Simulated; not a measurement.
# Br on Zr(0001), hcp start, 2x2 cell: photoemission fingerprints, part 3 of 5

What would XPS and UPS show for Br on Zr(0001), hcp start, 2x2 cell?

DFT, PBE, plane-wave PAW, default files, scalar-relativistic (the session's first sound run).

So far, work function, upper face (eV): step 2 (the clean face) 4.16; step 3 (relaxation) 4.04.

## 4. Bands by layer (continued)

A(k,E), middle over k along the path and E. Zero: Fermi level.

Values in eV⁻¹, 12 rows by 16 columns, each cell a mean:
```
0.26 0.50 0.74 0.87 1.33 1.87 1.97 1.97 1.68 1.07 1.12 1.32 1.16 0.75 0.45 0.26
0.63 0.77 0.96 0.94 0.95 1.36 1.72 1.60 1.13 0.89 0.86 0.72 0.75 0.95 0.67 0.63
1.05 1.05 0.74 0.73 0.96 0.71 0.41 0.50 0.89 0.88 0.56 0.41 0.39 0.58 1.22 1.08
1.94 1.34 1.21 1.08 0.51 0.16 0.11 0.12 0.25 0.66 0.85 0.82 0.79 0.79 1.07 1.92
1.04 1.39 1.03 0.70 0.50 0.15 0.09 0.10 0.25 0.62 0.74 0.66 0.59 0.83 1.32 1.03
0.12 0.17 0.59 0.49 0.36 0.52 0.41 0.46 0.49 0.38 0.69 1.14 1.25 1.01 0.32 0.12
0.04 0.05 0.09 0.44 0.36 0.28 0.30 0.27 0.31 0.46 0.41 0.16 0.14 0.10 0.05 0.04
0.02 0.02 0.03 0.08 0.42 0.33 0.33 0.33 0.40 0.28 0.05 0.04 0.04 0.03 0.03 0.02
0.02 0.02 0.02 0.03 0.10 0.37 0.40 0.42 0.25 0.06 0.03 0.03 0.03 0.02 0.02 0.02
0.01 0.01 0.01 0.01 0.02 0.07 0.16 0.12 0.04 0.02 0.01 0.01 0.01 0.01 0.01 0.01
0.01 0.01 0.01 0.01 0.01 0.02 0.02 0.02 0.01 0.01 0.01 0.01 0.01 0.01 0.01 0.01
0.00 0.01 0.01 0.01 0.01 0.01 0.01 0.01 0.01 0.01 0.01 0.01 0.01 0.01 0.01 0.00
```
Columns: k along the path (Å⁻¹) from 0 to 3.07; rows upwards: E (eV) from -7.7 to 1.61.

A(k,E), bottom over k along the path and E. Zero: Fermi level.

Ten even steps from '_' (0.01 eV⁻¹) to '@' (4.22 eV⁻¹), each cell a mean:
```
____....::::::--==++++++====++**++--::..::--====----....____
____..::::::..::::==##@@@@@@%%++--::::::====----------..____
::------::::::----==**######**++----------::....::::--==--::
%%##++----::::::==++++==----==++++--------::::..::::--==**%%
----====::::--====--::::::::::--====--....________..::------
========****++==::..__________..::----::............::--====
============--..__________________..::::::::::::::::::--====
------::........____________________....::::::::::::--==----
....::--::........________________..::::::::::::::----::....
________..::........__________..........::--======--::______
__________......__......................::::::::..__________
____________......__....::::..__........____________________
______________..__....________........______________________
________________..__..........__....________________________
__________________....________....__________________________
____________________..........______________________________
____________________________________________________________
____________________________________________________________
____________________________________________________________
____________________________________________________________
____________________________________________________________
____________________________________________________________
```
Columns: k along the path (Å⁻¹) from 0 to 3.07; rows upwards: E (eV) from -7.7 to 1.61.

Peaks of A(k,E) at the labelled points: for each region the eleven nearest the zero at most, each over 6 % of that point's highest, less those above the energy where the solved bands run out; weight and spread sum the levels within three half widths or 0.3 eV, so near peaks share levels. Peaks of the spectral function, the first 40 of 93 rows:

| point | weight on | E (eV) | A (1/eV) | weight near the peak | rms spread of levels (eV) |
| --- | --- | --- | --- | --- | --- |
| K | total | -4.74 | 1.234 | 0.754 | 0.144 |
| K | total | -1.76 | 3.084 | 2.901 | 0.193 |
| K | total | -1.34 | 6.8 | 5.008 | 0.241 |
| K | total | -0.76 | 5.478 | 3.434 | 0.182 |
| K | total | 0.12 | 8.066 | 4.828 | 0.114 |
| K | total | 0.9 | 1.316 | 0.517 | 0.221 |
| K | total | 1.36 | 0.993 | 0.64 | 0.279 |
| K | top | -4.74 | 1.195 | 0.75 | 0.145 |
| K | top | -2.6 | 0.148 | 0.042 | 0.032 |
| K | top | -1.76 | 0.676 | 0.763 | 0.187 |
| K | top | -1.38 | 1.337 | 0.889 | 0.228 |
| K | top | -0.74 | 1.05 | 0.779 | 0.207 |
| K | top | -0.48 | 0.988 | 0.683 | 0.179 |
| K | top | 0.1 | 1.89 | 1.086 | 0.112 |
| K | top | 0.92 | 0.761 | 0.434 | 0.222 |
| K | top | 1.32 | 0.49 | 0.483 | 0.243 |
| K | middle | -1.76 | 1.456 | 1.224 | 0.198 |
| K | middle | -1.34 | 2.709 | 2.255 | 0.261 |
| K | middle | -1.06 | 2.131 | 2.397 | 0.246 |
| K | middle | -0.8 | 1.943 | 1.317 | 0.163 |
| K | middle | 0.06 | 1.628 | 0.969 | 0.135 |
| K | bottom | -1.32 | 2.81 | 1.601 | 0.133 |
| K | bottom | -0.76 | 2.543 | 1.355 | 0.144 |
| K | bottom | 0.14 | 4.673 | 2.737 | 0.092 |
| Γ | total | -5.44 | 1.652 | 1.435 | 0.218 |
| Γ | total | -5.02 | 1.994 | 1.719 | 0.281 |
| Γ | total | -4.16 | 2.05 | 0.862 | 0 |
| Γ | total | -3.3 | 2.263 | 1.741 | 0.182 |
| Γ | total | -2.96 | 2.246 | 1.828 | 0.206 |
| Γ | total | -0.18 | 2.825 | 1.656 | 0.126 |
| Γ | total | 0.04 | 3.063 | 1.939 | 0.197 |
| Γ | total | 0.66 | 9.019 | 7.713 | 0.182 |
| Γ | total | 0.94 | 9.844 | 10.14 | 0.268 |
| Γ | total | 1.32 | 7.256 | 5.752 | 0.184 |
| Γ | top | -4.68 | 0.698 | 0.367 | 0.14 |
| Γ | top | -4.18 | 0.388 | 0.138 | 0 |
| Γ | top | -3.3 | 0.614 | 0.456 | 0.182 |
| Γ | top | -2.96 | 0.588 | 0.503 | 0.227 |
| Γ | top | -2.04 | 0.219 | 0.112 | 0.208 |
| Γ | top | -1.56 | 0.153 | 0.069 | 0.161 |

The DOS has structure finer than the step of the table below, so its rows give means over 1 eV, whole bins alone (the curve runs from -29.3 to 1.32 eV). Peaks (eV: height): total -27.2: 90.7, -26.8: 103, 0.9: 34.0; Zr 4d -1.9: 19.7, -0.8: 25.7, 0.3: 26.1, 0.9: 29.4; Zr 5s -4.0: 3.14, -3.2: 5.05, -2.7: 6.49, -0.8: 2.28; Br 4p -4.7: 10.0; Zr 5p* -0.8: 1.08, 0.9: 2.46.

* holds the states left over by the projection beside any projected weight of its own. Table of DOS by E, zero at the Fermi level; means over each step; values in states/eV/cell:

| E (eV) | total | Zr 4d | Zr 5s | Br 4p | Zr 5p* | Br 4s | Zr 4p |
| --- | --- | --- | --- | --- | --- | --- | --- |
| -28 | 0.411 | 0.00365 | 0.00276 | 3.0e-4 | 0 | 1.5e-4 | 0.404 |
| -27 | 77.1 | 0.669 | 0.477 | 0.0194 | 0 | 0.00624 | 75.9 |
| -26 | 18.5 | 0.0805 | 0.0283 | 2.9e-4 | 0 | 5.6e-5 | 18.4 |
| -25 | 0 | 0 | 0 | 0 | 0 | 0 | 0 |
| -24 | 0 | 0 | 0 | 0 | 0 | 0 | 0 |
| -23 | 0 | 0 | 0 | 0 | 0 | 0 | 0 |
| -22 | 0 | 0 | 0 | 0 | 0 | 0 | 0 |
| -21 | 0 | 0 | 0 | 0 | 0 | 0 | 0 |
| -20 | 0 | 0 | 0 | 0 | 0 | 0 | 0 |
| -19 | 0 | 0 | 0 | 0 | 0 | 0 | 0 |
| -18 | 0 | 0 | 0 | 0 | 0 | 0 | 0 |
| -17 | 0.113 | 0.00532 | 0.00547 | 7.4e-5 | 6.9e-4 | 0.101 | 0 |
| -16 | 1.89 | 0.0889 | 0.0913 | 0.00124 | 0.0116 | 1.69 | 0 |
| -15 | 0 | 0 | 0 | 0 | 0 | 0 | 0 |
| -14 | 0 | 0 | 0 | 0 | 0 | 0 | 0 |
| -13 | 0 | 0 | 0 | 0 | 0 | 0 | 0 |
| -12 | 0 | 0 | 0 | 0 | 0 | 0 | 0 |
| -11 | 0 | 0 | 0 | 0 | 0 | 0 | 0 |
| -10 | 0 | 0 | 0 | 0 | 0 | 0 | 0 |
| -9 | 0 | 0 | 0 | 0 | 0 | 0 | 0 |
| -8 | 0 | 0 | 0 | 0 | 0 | 0 | 0 |
| -7 | 0 | 0 | 0 | 0 | 0 | 0 | 0 |
| -6 | 0.0668 | 0.00511 | 0.0272 | 0.0323 | 6.1e-4 | 0.00149 | 0 |
| -5 | 6.40 | 0.599 | 1.21 | 4.48 | 0.0725 | 0.0447 | 0 |
| -4 | 2.51 | 0.223 | 1.92 | 0.300 | 0.0669 | 3.9e-4 | 0 |
| -3 | 8.21 | 3.85 | 4.04 | 0.113 | 0.203 | 0.00180 | 0 |
| -2 | 18.8 | 14.9 | 3.26 | 0.209 | 0.410 | 0.00411 | 0 |
| -1 | 22.4 | 20.1 | 1.47 | 0.0927 | 0.753 | 0.00586 | 0 |
| 0 | 24.8 | 21.5 | 1.84 | 0.0957 | 1.41 | 0.00861 | 0 |

Simulated valence spectra by photon energy, shown to 13 eV, since a deeper line would dwarf them at some energies; the 100 % can be that line's tail at the edge; this run's widths, added to any smearing of the DOS itself: Gaussian 0.6 eV, Lorentzian 0.2 eV. Table of intensity by binding energy, zero at the Fermi level; values in % of the maximum within 13 eV:

| binding energy (eV) | 21.2 eV | 100 eV | 1486.7 eV | 5414.7 eV |
| --- | --- | --- | --- | --- |
| -1.0 | 2.65 | 1.46 | 2.81 | 2.34 |
| -0.5 | 9.58 | 4.77 | 9.82 | 7.44 |
| 0.0 | 49.1 | 23.7 | 49.7 | 36.5 |
| 0.5 | 88.7 | 42.1 | 89.4 | 64.5 |
| 1.0 | 98.7 | 44.6 | 98.4 | 67.7 |
| 1.5 | 85.1 | 42.5 | 85.8 | 63.9 |
| 2.0 | 78.2 | 49.5 | 83.6 | 77.7 |
| 2.5 | 52.8 | 44.3 | 62.1 | 75.4 |
| 3.0 | 22.5 | 30.8 | 31.6 | 54.7 |
| 3.5 | 9.10 | 21.0 | 16.2 | 37.3 |
| 4.0 | 10.4 | 23.8 | 16.6 | 35.5 |
| 4.5 | 41.0 | 74.1 | 50.4 | 78.1 |
| 5.0 | 48.4 | 89.7 | 58.8 | 88.5 |
| 5.5 | 16.1 | 32.5 | 20.4 | 31.9 |
| 6.0 | 3.00 | 5.73 | 3.91 | 6.12 |
| 6.5 | 1.17 | 2.00 | 1.61 | 2.46 |
| 7.0 | 0.721 | 1.20 | 1.07 | 1.65 |
| 7.5 | 0.513 | 0.856 | 0.826 | 1.30 |
| 8.0 | 0.391 | 0.673 | 0.692 | 1.11 |
| 8.5 | 0.312 | 0.567 | 0.611 | 1.01 |
| 9.0 | 0.256 | 0.503 | 0.560 | 0.952 |
| 9.5 | 0.215 | 0.467 | 0.529 | 0.926 |
| 10.0 | 0.184 | 0.451 | 0.512 | 0.923 |
| 10.5 | 0.159 | 0.451 | 0.506 | 0.938 |
| 11.0 | 0.140 | 0.467 | 0.509 | 0.970 |
| 11.5 | - | 0.501 | 0.520 | 1.02 |
| 12.0 | - | 0.558 | 0.541 | 1.09 |
| 12.5 | - | 0.646 | 0.573 | 1.19 |

Maxima picked by a test of local sharpness, so broad peaks and shoulders can be missing; peaks within 0.45 eV of a curve's cut are left out. Valence peaks, by row:

| photon energy (eV) | binding energy (eV) | height (% of the maximum within 13 eV) | main shell | its share (%) |
| --- | --- | --- | --- | --- |
| 21.2 | 4.8 | 55.41 | Br 4p | 89.88 |
| 21.2 | 0.9 | 100 | Zr 4d | 98.6 |
| 100 | 26.8 | 561 | Zr 4p | 99.25 |
| 100 | 16.3 | 211.2 | Br 4s | 99.03 |
| 100 | 4.8 | 100 | Br 4p | 84.9 |
| 100 | 2.05 | 49.71 | Zr 4d | 48.43 |
| 100 | 0.8 | 45.66 | Zr 4d | 70.84 |
| 1487 | 26.8 | 1840 | Zr 4p | 99.77 |
| 1487 | 16.3 | 45.46 | Br 4s | 96.07 |
| 1487 | 4.8 | 66.85 | Br 4p | 86.45 |
| 1487 | 0.85 | 100 | Zr 4d | 93.43 |
| 5415 | 26.8 | 3789 | Zr 4p | 99.83 |
| 5415 | 16.3 | 147.5 | Br 4s | 97.84 |
| 5415 | 4.8 | 100 | Br 4p | 79.71 |
| 5415 | 2.2 | 79.63 | Zr 5s | 52.13 |
| 5415 | 0.8 | 69.71 | Zr 4d | 68.03 |

The planar mean, electrostatic potential oscillates, so the rows of the table below give means over windows of 1 Å about each position, cut where the curve ends. Its maxima inside the range that stand out by 2 % of the span (Å: eV): 8.8: -0.0896, 11.4: 0.141, 14.0: -0.992, 16.6: 0.0462. Its minima: 7.5: -18.1, 10.1: -17.9, 12.8: -17.5, 15.2: -17.4, 17.3: -1.23.

From the Fermi level. The planar mean, electrostatic potential by z; means over each step:

z (Å), planar mean, electrostatic potential (eV) and a bar from the least value:
```
        0        4.1 ##############################
        1        4.2 ##############################
        2        4.2 ##############################
        3        4.2 ##############################
        4        4.2 ##############################
        5        3.9 #############################
        6        1.6 ##########################
        7      -10.9 #######
        8      -10.5 #######
        9       -2.3 ####################
       10      -15.2 
       11       -4.0 #################
       12       -6.3 ##############
       13      -13.8 ##
       14       -2.6 ###################
       15      -13.8 ##
       16       -6.7 #############
       17       -0.7 ######################
       18        1.5 ##########################
       19        3.9 ##############################
       20        4.0 ##############################
       21        4.0 ##############################
       22        4.0 ##############################
       23        4.0 ##############################
       24        4.1 ##############################
```

The intensity has structure finer than the step of the table below, so its rows give means over 2 eV, whole bins alone (the curve runs from -29.3 to 1.43 eV). Peaks (eV: height): Br K-beta valence -4.8: 99.9; Br K-beta valence, E along x -4.7: 104; Br K-beta valence, E along y -4.7: 104; Br K-beta valence, E along z -5.1: 96.3; Br L3-N1 -16.3: 99.7.

Shapes are the site's partial DOS without matrix elements, which overweights lines from ligand s bands. Intensity against emission energy less the core level's binding energy, zero at the Fermi level; means over each step; values in % of the unpolarised maximum:

| emission energy less the core level's binding energy (eV) | Br K-beta valence | Br K-beta valence, E along x | Br K-beta valence, E along y | Br K-beta valence, E along z | Br L3-N1 | Zr L-beta2 |
| --- | --- | --- | --- | --- | --- | --- |
| -28 | 0.619 | 0.546 | 0.546 | 0.765 | 0.417 | 1.26 |
| -26 | 0.659 | 0.601 | 0.601 | 0.776 | 0.485 | 1.45 |
| -24 | 0.553 | 0.537 | 0.537 | 0.585 | 0.592 | 0.409 |
| -22 | 0.630 | 0.621 | 0.621 | 0.646 | 1.07 | 0.316 |
| -20 | 0.786 | 0.777 | 0.777 | 0.803 | 2.63 | 0.346 |
| -18 | 1.04 | 1.02 | 1.02 | 1.07 | 15.5 | 0.468 |
| -16 | 1.44 | 1.40 | 1.40 | 1.51 | 63.4 | 0.715 |
| -14 | 2.09 | 2.05 | 2.05 | 2.16 | 7.52 | 0.704 |
| -12 | 3.37 | 3.30 | 3.30 | 3.51 | 1.93 | 0.949 |
| -10 | 6.39 | 6.17 | 6.17 | 6.81 | 0.908 | 1.45 |
| -8 | 16.2 | 15.2 | 15.2 | 18.2 | 0.623 | 2.55 |
| -6 | 60.9 | 57.7 | 57.7 | 67.4 | 1.57 | 6.14 |
| -4 | 74.7 | 80.0 | 80.0 | 64.1 | 1.17 | 21.6 |
| -2 | 26.4 | 27.4 | 27.4 | 24.4 | 0.608 | 80.1 |
| 0 | 11.0 | 11.2 | 11.2 | 10.5 | 0.461 | 64.0 |

Recipe: projected DOS times atomic cross section and asymmetry factor (linear light, 0° from the polarisation), occupied states only, Fermi edge at 300 K, a Lorentzian width of 0.2 eV growing by 0 eV per eV of binding energy, and a resolution of 0.6 eV. Each atom is damped by exp[−depth/(λ cos θ)], θ = 45° from the normal, λ from the universal curve. Curves are cut 10 eV under the photon energy, above any shell that the free atom's threshold puts out of reach, or at the lower edge of the window: 11.2 eV at 21.2 eV, 29.3 eV at 100 eV, 29.3 eV at 1486.7 eV and 29.3 eV at 5414.7 eV. A star in tables and legends marks shells that hold the states left over by the projection (0.7 % of the filled ones), a stand-in for orbitals that the files don't project on. Matrix elements of the solid and inelastic losses aren't modelled, nor non-dipole terms, which matter above 3 keV.

Share of each shell in the spectrum's area (%), by photon energy:

| shell | 21.2 eV | 100 eV | 1486.7 eV | 5414.7 eV |
| --- | --- | --- | --- | --- |
| Br 4s | 0.0 | 16.6 | 1.5 | 2.5 |
| Br 4p | 19.2 | 8.7 | 2.6 | 1.8 |
| Zr 5s | 0.2 | 6.9 | 1.3 | 2.8 |
| Zr 4p | 0.0 | 60.4 | 85.7 | 90.4 |
| Zr 4d | 80.4 | 7.2 | 8.9 | 2.3 |

Regions along c: top from 14.1 to 21.4 Å, middle from 10.6 to 14.1 Å, bottom from 3.5 to 10.5 Å.

The largest force component on a free atom is 0.007 eV/Å, so the atoms are at rest for these settings too. At the Fermi level the DOS is 27.52 states/eV a cell, and on the broadened curves Zr 4d holds 87 % of the total there.

Measured cost: 91 s on 8 threads of Intel Xeon Platinum 8559C (Emerald Rapids), shared host (SCF, states at listed k-points and DOS, PBE, Zr16Br, 17 atoms, k-mesh 6×6×1, cutoff 420 eV).

[end of part 3 of 5]

[Logs are printed without paths, hosts, clocks, repeated set-up lines and the standing remarks that a program may print on its own settings, such as how far it seeks lower states.]

[Hosts, paths, dates, database ids (printed as entryN), source tags and the programs' standing remarks are cut or masked in the printed files.]

[Maps of the electrostatic potential energy from the program leave out the sawtooth potential of an applied field or a dipole correction, so their vacuum need not be flat; work functions include it.]
